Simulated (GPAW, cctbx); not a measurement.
## ZnSe with Al on a Zn site: the scripts behind a bonding study

Short scripts, each with its output. The cell is our own: ZnSe with Al on a Zn site, neutral, in a cell of 16 atoms, repeated periodically, so this is a dense ordered array of defects; cell and atoms are relaxed.

## Step 1: Relax the structure

```text
cell
1.0
     0.000000000    5.740000000    5.740000000
     5.740000000    0.000000000    5.740000000
     5.740000000    5.740000000    0.000000000
Al Se Zn
1 8 7
Direct
0.000000000 0.000000000 0.000000000
0.875000000 0.375000000 0.875000000
0.875000000 0.875000000 0.875000000
0.375000000 0.875000000 0.875000000
0.375000000 0.375000000 0.875000000
0.875000000 0.875000000 0.375000000
0.875000000 0.375000000 0.375000000
0.375000000 0.375000000 0.375000000
0.375000000 0.875000000 0.375000000
0.000000000 0.500000000 0.000000000
0.500000000 0.500000000 0.000000000
0.500000000 0.000000000 0.000000000
0.000000000 0.500000000 0.500000000
0.000000000 0.000000000 0.500000000
0.500000000 0.000000000 0.500000000
0.500000000 0.500000000 0.500000000
```

```python
from ase.constraints import FixSymmetry
from ase.filters import FrechetCellFilter
from ase.io import read, write
from ase.optimize import BFGS
from ase.parallel import parprint
from gpaw import GPAW, PW, FermiDirac

atoms = read("start.vasp")
atoms.set_initial_magnetic_moments([0.05, 0.05, 0.05, 0.05, 0.05, 0.05, 0.05, 0.05, 0.05, 0.05, 0.05, 0.05, 0.05, 0.05, 0.05, 0.05])
atoms.set_constraint(FixSymmetry(atoms))
atoms.calc = GPAW(mode=PW(570), xc="PBE", kpts={"size": (2, 2, 2), "gamma": True},
                 occupations=FermiDirac(0.1), maxiter=120, symmetry={"tolerance": 1e-5}, txt="relax.txt")
BFGS(FrechetCellFilter(atoms), maxstep=0.15).run(fmax=0.04, steps=60)
parprint("cell  %.4f %.4f %.4f  %.2f %.2f %.2f" % tuple(atoms.cell.cellpar()))
parprint("volume %.3f A^3, largest force %.3f eV/A, largest stress %.2f GPa" % (atoms.get_volume(), abs(atoms.get_forces()).max(), 160.218 * abs(atoms.get_stress()).max()))
atoms.set_constraint()
write("relaxed.vasp", atoms, direct=True)
```

```console
$ OMP_NUM_THREADS=1 mpirun -n 8 gpaw python run.py > gpaw.log
```

```text
      Step        Energy          fmax
BFGS:    0      -50.254246        0.276567
BFGS:    1      -50.263393        0.248874
BFGS:    2      -50.311346        0.150376
BFGS:    3      -50.312935        0.144117
BFGS:    4      -50.320658        0.104669
BFGS:    5      -50.325640        0.076907
BFGS:    6      -50.328852        0.102125
BFGS:    7      -50.330715        0.106605
BFGS:    8      -50.332290        0.086869
BFGS:    9      -50.334118        0.045488
BFGS:   10      -50.334997        0.025834
cell  8.1829 8.1829 8.1829  60.00 60.00 60.00
volume 387.440 A^3, largest force 0.015 eV/A, largest stress 0.02 GPa
```

Time: 6.1 min on 8 cores of Arm Neoverse V2 (shared host), peak memory 2.7 GiB.

## Step 2: Build the all-electron density and subtract free atoms

```text
cell
1.0
     0.000000000    5.786172915    5.786172915
     5.786172915    0.000000000    5.786172915
     5.786172915    5.786172915    0.000000000
Se Zn Al
8 7 1
Direct
0.627721660 0.124092780 0.124092780
0.124092780 0.627721660 0.124092780
0.124092780 0.124092780 0.627721660
0.624662670 0.624662670 0.624662670
0.124092780 0.124092780 0.124092780
0.624662670 0.624662670 0.126011990
0.624662670 0.126011990 0.624662670
0.126011990 0.624662670 0.624662670
0.503633370 0.503633370 0.996366630
0.503633370 0.996366630 0.503633370
0.996366630 0.503633370 0.503633370
0.503633370 0.996366630 0.996366630
0.996366630 0.503633370 0.996366630
0.996366630 0.996366630 0.503633370
0.500000000 0.500000000 0.500000000
0.000000000 0.000000000 0.000000000
```

```python
import numpy as np
from ase.io import read
from ase.units import Bohr
from gpaw import GPAW, PW, FermiDirac
from gpaw.calculator import GPAW as OldGPAW
from gpaw.mpi import serial_comm, world
from scipy.special import erfc
from scipy.spatial import cKDTree

atoms = read("cell.vasp")
atoms.set_initial_magnetic_moments([0.05, 0.05, 0.05, 0.05, 0.05, 0.05, 0.05, 0.05, 0.05, 0.05, 0.05, 0.05, 0.05, 0.05, 0.05, 0.05])
atoms.calc = GPAW(mode=PW(450), xc="PBE", kpts={"size": (3, 3, 3), "gamma": True},
                 occupations=FermiDirac(0.1), maxiter=120, symmetry={"tolerance": 1e-5}, txt="scf.txt")
atoms.get_potential_energy()
rho = atoms.calc.get_all_electron_density(gridrefinement=2)
moments = atoms.get_magnetic_moments() if atoms.calc.get_number_of_spins() == 2 else np.zeros(len(atoms))
total = atoms.get_magnetic_moment() if moments.any() else 0.0
if world.rank == 0:
    free = OldGPAW(mode=PW(450), xc="PBE", txt=None, communicator=serial_comm)
    neutral = atoms.copy()
    neutral.set_initial_magnetic_moments(None)
    free.initialize(neutral)
    free.set_positions(neutral)
    drho = rho - free.get_all_electron_density(gridrefinement=2)
    # GPAW starts from confined atoms: exchange their smooth part for that of the datasets' free atoms
    h = np.stack(np.meshgrid(*[np.fft.fftfreq(n, 1 / n) for n in drho.shape], indexing="ij"), -1)
    gabs = np.linalg.norm(h @ atoms.cell.reciprocal(), axis=-1)
    tails = np.fft.fftn(free.get_pseudo_density(gridrefinement=2))
    g, form, v0 = np.linspace(0, gabs.max(), 1500), {}, 0
    for e in set(atoms.symbols):
        idx = atoms.symbols.search(e)
        d = free.setups[idx[0]].data
        r, w = d.rgd.r_g * Bohr, d.rgd.r_g**2 * d.rgd.dr_g
        j0 = np.sinc(2 * g[:, None] * r)
        smooth = sum(f * p**2 for f, p in zip(d.f_j, d.phit_jg)) + np.sqrt(4 * np.pi) * d.nct_g
        full = sum(f * p**2 for f, p in zip(d.f_j, d.phi_jg)) + np.sqrt(4 * np.pi) * d.nc_g
        phase = sum(np.exp(-2j * np.pi * h @ s) for s in atoms.get_scaled_positions()[idx])
        tails -= np.interp(gabs, g, j0 @ (smooth * w)) * phase * drho.size / atoms.get_volume()
        form[e] = j0 @ (full * w)
        v0 += 2 * np.pi / 3 * 14.3996 * (full * w * r**2).sum() * len(idx)  # V A^3
    tails *= 0.5 * erfc((gabs - 1.8) / 0.25)  # the tails differ at long wavelengths alone
    drho += np.fft.ifftn(tails).real  # crystal minus superposed spherical free atoms
    np.save("drho.npy", drho)
    dv = atoms.get_volume() / drho.size
    print("grid", drho.shape, " electrons %.3f" % (rho.sum() * dv), " moved by bonding %.3f e" % (abs(drho).sum() * dv / 2))
    pts = np.indices(drho.shape).reshape(3, -1).T / drho.shape @ atoms.cell
    shifts = (np.indices((3, 3, 3)).reshape(3, -1).T - 1) @ atoms.cell
    images = (atoms.positions[None] + shifts[:, None]).reshape(-1, 3)
    dist, idx = cKDTree(images).query(pts, k=4)
    out = drho.ravel()[dist[:, 0] > 0.5]
    print("deformation density beyond 0.5 A of the nuclei: max %.3f, min %.3f e/A^3" % (out.max(), out.min()))
    tie = dist < dist[:, :1] + 1e-4
    q = -np.bincount((idx % len(atoms))[tie], (drho.ravel()[:, None] / tie.sum(1, keepdims=True) * tie)[tie], len(atoms)) * dv
    print("atom        x       y       z   Voronoi charge  moment")
    for a, s, c, m in zip(atoms, atoms.get_scaled_positions(), q, moments):
        print("%-2s%-3d %7.4f %7.4f %7.4f %10.3f %10.2f" % (a.symbol, a.index + 1, *s, c, m))
    np.savez("free.npz", g=g, **form)
    print("mean inner potential of superposed free atoms %.3f V" % (v0 / atoms.get_volume()))
    print("total magnetic moment %.3f muB" % total)
```

```console
$ OMP_NUM_THREADS=1 mpirun -n 8 gpaw python run.py > gpaw.log
```

```text
grid (84, 84, 84)  electrons 495.000  moved by bonding 3.088 e
deformation density beyond 0.5 A of the nuclei: max 0.130, min -0.073 e/A^3
atom        x       y       z   Voronoi charge  moment
Se1    0.6277  0.1241  0.1241     -0.217       0.00
Se2    0.1241  0.6277  0.1241     -0.217       0.00
Se3    0.1241  0.1241  0.6277     -0.217       0.00
Se4    0.6247  0.6247  0.6247     -0.241       0.00
Se5    0.1241  0.1241  0.1241     -0.217       0.00
Se6    0.6247  0.6247  0.1260     -0.241       0.00
Se7    0.6247  0.1260  0.6247     -0.241       0.00
Se8    0.1260  0.6247  0.6247     -0.241       0.00
Zn9    0.5036  0.5036  0.9964      0.235      -0.00
Zn10   0.5036  0.9964  0.5036      0.235      -0.00
Zn11   0.9964  0.5036  0.5036      0.235      -0.00
Zn12   0.5036  0.9964  0.9964      0.235      -0.00
Zn13   0.9964  0.5036  0.9964      0.235      -0.00
Zn14   0.9964  0.9964  0.5036      0.235      -0.00
Zn15   0.5000  0.5000  0.5000      0.234      -0.00
Al16   0.0000  0.0000  0.0000      0.191      -0.00
mean inner potential of superposed free atoms 12.914 V
total magnetic moment -0.000 muB
```

Time: 60 s.

## Step 3: Fourier-transform the difference

```python
from cctbx import adptbx, crystal, miller, xray
from cctbx.eltbx import tiny_pse
import numpy as np

cs = crystal.symmetry(unit_cell=(11.5723, 11.5723, 11.5723, 90, 90, 90), space_group_symbol='Hall: F -4 2 3')  # F-43m
atoms = [  # label, site, U (iso, or U11 U22 U33 U12 U13 U23 in A^2), occupancy
    ("Se1", (0.12409, 0.87591, 0.87591), 0.0000, 1),
    ("Se2", (0.12466, 0.12466, 0.62466), 0.0000, 1),
    ("Zn1", (0.25, 0.25, 0.50363), 0.0000, 1),
    ("Zn2", (0.5, 0, 0), 0.0000, 1),
    ("Al1", (0, 0, 0), 0.0000, 1),
]
xs = xray.structure(crystal_symmetry=cs)
for label, site, u, occ in atoms:
    u = adptbx.u_cif_as_u_star(cs.unit_cell(), u) if isinstance(u, tuple) else u
    xs.add_scatterer(xray.scatterer(label, site=site, u=u, occupancy=occ))
xs.scattering_type_registry(table="wk1995")
drho = np.load("drho.npy")
T = np.array([[-1, 1, 1], [1, -1, 1], [1, 1, -1]])  # conventional axes in terms of the primitive ones
dF = np.fft.ifftn(drho) * 1549.75916  # electrons a conventional cell, indexed by primitive hkl
ms = miller.build_set(cs, anomalous_flag=False, d_min=0.9).sort("resolution")
iam = ms.structure_factors_from_scatterers(xs, algorithm="direct").f_calc()
p1 = xs.expand_to_p1()
z = np.array([tiny_pse.table(sc.scattering_type).atomic_number() for sc in p1.scatterers()])
x = np.array(p1.sites_frac())
free = np.load("free.npz")
print("static structure factors of the conventional cell: F in electrons, V (Mott-Bethe) in volts")
print("   h  k  l      d  |F| table  |F| free   |F| DFT   change   |V| free  |V| DFT  change %")
for h, d, table in list(zip(ms.indices(), ms.d_spacings().data(), iam.data()))[:18]:
    df = dF[tuple(np.rint(np.linalg.solve(T, h)).astype(int))]
    phase = np.exp(2j * np.pi * x @ h)
    f = sum(np.interp(1 / d, free["g"], free[sc.scattering_type]) * p for sc, p in zip(p1.scatterers(), phase))
    fz = (z * phase).sum()
    c = 14.3996 * d * d / (np.pi * cs.unit_cell().volume())
    v0, v1 = abs(fz - f) * c, abs(fz - f - df) * c
    print("%4d%3d%3d %7.4f %9.3f %9.3f %9.3f %8.3f %9.3f %8.3f %8s" % (h + (d, abs(table), abs(f), abs(f + df), abs(f + df) - abs(f), v0, v1, "%.1f" % (100 * (v1 / v0 - 1)) if v0 > 0.02 else "-")))
```

```console
$ python run.py
```

```text
static structure factors of the conventional cell: F in electrons, V (Mott-Bethe) in volts
   h  k  l      d  |F| table  |F| free   |F| DFT   change   |V| free  |V| DFT  change %
   1  1  1  6.6813    67.894    67.927    67.801   -0.126     0.111    0.109     -2.0
   0  2  0  5.7862    59.440    59.460    59.073   -0.386     0.024    0.063    157.6
   0  2  2  4.0914    65.328    65.277    65.060   -0.217     0.106    0.117     10.1
   1  3  1  3.4892    64.150    64.044    63.694   -0.350     0.122    0.135     10.4
   2  2  2  3.3406  1211.134  1211.417  1214.123    2.707     6.436    6.345     -1.4
   0  4  0  2.8931   154.816   156.405   161.124    4.719     1.001    0.884    -11.7
   1  3  3  2.6549    69.024    68.749    68.789    0.040     0.195    0.193     -0.9
   0  4  2  2.5876    67.265    66.973    66.906   -0.067     0.175    0.176      0.8
   2  4  2  2.3622    61.415    61.049    60.951   -0.098     0.161    0.162      0.5
   3  3  3  2.2271    63.353    62.899    62.566   -0.334     0.188    0.194      2.9
   1  5  1  2.2271    67.337    66.895    66.858   -0.038     0.197    0.198      0.5
   0  4  4  2.0457  1474.244  1470.646  1468.112   -2.533     6.276    6.307      0.5
   1  5  3  1.9561    55.917    55.418    55.378   -0.040     0.151    0.151      0.2
   2  4  4  1.9287    47.752    47.263    47.274    0.011     0.115    0.115     -0.1
   0  6  0  1.9287    75.498    74.979    75.034    0.055     0.230    0.229     -0.3
   0  6  2  1.8297    52.308    51.813    51.853    0.041     0.138    0.138     -0.3
   3  5  3  1.7648    52.475    51.972    52.028    0.056     0.141    0.140     -0.4
   2  6  2  1.7446   982.556   979.379   976.146   -3.233     3.830    3.859      0.8
```

Time: 0.36 s on 1 core of Arm Neoverse V2 (shared host), peak memory 0.09 GiB.

[Outputs are excerpts: Python notices, other lines and further rows are left out; steps that failed or that the build refused (PBEsol, TPSS) are not shown.]

[Logs are printed without paths, hosts, clocks, repeated set-up lines and the standing remarks that a program may print on its own settings, such as how far it seeks lower states.]
